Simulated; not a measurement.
**The Ti2NO2 MXene monolayer under a gate**

The cell holds 5 atoms: 2 O, 2 Ti and 1 N. Its edges and angles: a = 2.978 Å, b = 2.978 Å, c = 39.124 Å, α = 90.0°, β = 90.0°, γ = 120.0°. Vacuum lies along c.

- method: plane-wave DFT, PBE-D3(BJ), built-in PAW (and 1 further level or step)
- program: unnamed code
- settings of one run: cutoff 420 eV, 42×42×1 k-mesh, Fermi-Dirac occupations, smearing width 0.05 eV, 1 layers, stack Ti2NO2 MXene monolayer, gates one, above, added electrons 0, PAW set soft 2, distance from the layer to a gate 4 Å
- cost: 10 runs, 7.9 min in all on 4 threads of Intel Xeon 6975P-C (Granite Rapids), shared host (the runs of this entry)
- notes: The program’s warnings: xc potential rough in thin density. The first relaxation ran with spin and lost its moment, and the later runs have none; other magnetic states were not tried. The MXene’s terminations sit over the metal atoms of its far layer; the site over carbon or nitrogen, which some compounds prefer, was not run.
- gap with uncharged gates: none
- gate voltage at 15×10¹³ holes per cm²: -9.61 V
- gate voltage at 15×10¹³ electrons per cm²: +9.29 V
- total capacitance near 11.5×10¹³ holes per cm²: 2.48 µF/cm²

Putting 15×10¹³ holes per cm² on the layer takes -9.61 V on the gate; how far the Fermi level moves against the bands is taken for single layers without spin and with an even electron count alone. Plates 4 Å apart would give 2.21 µF/cm² in vacuum; the computed total runs from 2.5 to 2.62 µF/cm². A value over that of the plates means that the screening charge has its centre outside the outer atoms; a low density of states works the other way.

[Hosts, paths, dates, database ids (printed as entryN), source tags and the programs' standing remarks are cut or masked in the printed files.]

[Maps of the electrostatic potential energy from the program leave out the sawtooth potential of an applied field or a dipole correction, so their vacuum need not be flat; planar profiles and work functions include it.]
